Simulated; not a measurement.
Entries from a set of simulations; values are calculated unless marked as measured.

In2O2 monolayer in a perpendicular field. The cell holds 4 atoms: 2 O and 2 In. Its edges and angles: a = 3.428 Å, b = 3.428 Å, c = 22.436 Å, α = 90.0°, β = 90.0°, γ = 120.0°. Vacuum lies along c. The calculation used plane-wave DFT, PBE-D3(BJ), built-in PAW (set soft_1); PAW set soft_1 (and 1 further level or step), with cutoff 420 eV, 18×18×1 k-mesh, smearing width 0.02585 eV, 1 layers, stack In2O2 monolayer, PAW set soft 1 in one of its runs. The gap without field is 0.439 eV and the ionisation energy, upper face is 6.50 eV. The electron affinity, upper face is 6.06 eV and the equivalent conductor thickness, atoms held is 5.52 Å. It took 4 runs, 2.2 min in all on 2 threads of Arm Neoverse V1, shared host (the runs of this entry). The induced dipole equals that of a perfect conductor 5.52 Å thick, while the outer atoms lie 4.44 Å apart; an out-of-plane ε follows only once a thickness t is chosen, by 1 − 1/ε = 5.52 Å / t. The gap stays within 0.01 eV of 0.44 eV over the fields run, up to 0.1 V/Å in size. The program's warnings: xc potential rough in thin density. Semilocal functionals give gaps that are too small, and excitons are not included. Spin-orbit coupling is left out, which matters for the bands of elements this heavy.

```xyz
4
Lattice="3.4284 0.0000 0.0000 -1.7142 2.9691 0.0000 0.0000 0.0000 22.4363" Properties=species:S:1:pos:R:3
O     0.0000    1.9794    9.0000
In    0.0000    0.0000    9.7988
In    0.0000    0.0000   12.6375
O     0.0000    1.9794   13.4363
```

[Logs are printed without paths, hosts, clocks, repeated set-up lines and the standing remarks that a program may print on its own settings, such as how far it seeks lower states.]

[Hosts, paths, dates, database ids (printed as entryN), source tags and the programs' standing remarks are cut or masked in the printed files.]

[Maps of the electrostatic potential energy from the program leave out the sawtooth potential of an applied field or a dipole correction, so their vacuum need not be flat; planar profiles and work functions include it.]
